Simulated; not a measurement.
Computed results, one entry a study.

```cif
data_tepbse
_symmetry_space_group_name_H-M 'P 1'
_symmetry_Int_Tables_number 1
_cell_length_a 3.8808
_cell_length_b 3.8808
_cell_length_c 21.9965
_cell_angle_alpha 90.000
_cell_angle_beta 90.000
_cell_angle_gamma 120.000
_cell_volume 286.89
loop_
_atom_site_label
_atom_site_type_symbol
_atom_site_fract_x
_atom_site_fract_y
_atom_site_fract_z
_atom_site_occupancy
Te1 Te 0.66667 0.33333 0.40916 1
Pb2 Pb 0.00000 0.00000 0.51456 1
Se3 Se 0.33333 0.66667 0.59084 1
_calc_subject '1T-PbSeTe monolayer in a perpendicular field'
_calc_method 'plane-wave DFT, PBE-D4, built-in PAW (and 10 further levels or steps)'
_calc_program 'unnamed code'
_calc_settings_of_one_run 'cutoff 420 eV, 12×12×1 k-mesh, smearing width 0.05 eV, 1 layers, stack 1T-PbSeTe monolayer'
_calc_cost '17 runs, 5 min in all on 4 threads of Arm Neoverse V2, shared host (the runs of this entry)'
_calc_notes 'The program’s warnings: xc potential rough in thin density. Across the functionals the thickness runs from 6.37 to 6.42 Å; those runs use a coarser k-mesh, so they are to be compared with each other. There is no gap over 0.03 eV, with or without the field. Spin-orbit coupling is left out, which matters for the bands of elements this heavy.'
_calc_gap_without_field 'none'
_calc_work_function_upper_face '5.56 eV'
_calc_step_between_the_vacuum_levels '0.358 eV'
_calc_equivalent_conductor_thickness_atoms_held '6.42 Å'
_calc_equivalent_conductor_thickness_lda '6.42 Å'
_calc_equivalent_conductor_thickness_pbe '6.42 Å'
_calc_equivalent_conductor_thickness_r2scan '6.37 Å'
_calc_equivalent_conductor_thickness_hse06 '6.39 Å'
```

[Logs are printed without paths, hosts, clocks, repeated set-up lines and the standing remarks that a program may print on its own settings, such as how far it seeks lower states.]

[Hosts, paths, dates, database ids (printed as entryN), source tags and the programs' standing remarks are cut or masked in the printed files.]

[Maps of the electrostatic potential energy from the program leave out the sawtooth potential of an applied field or a dipole correction, so their vacuum need not be flat; planar profiles and work functions include it.]
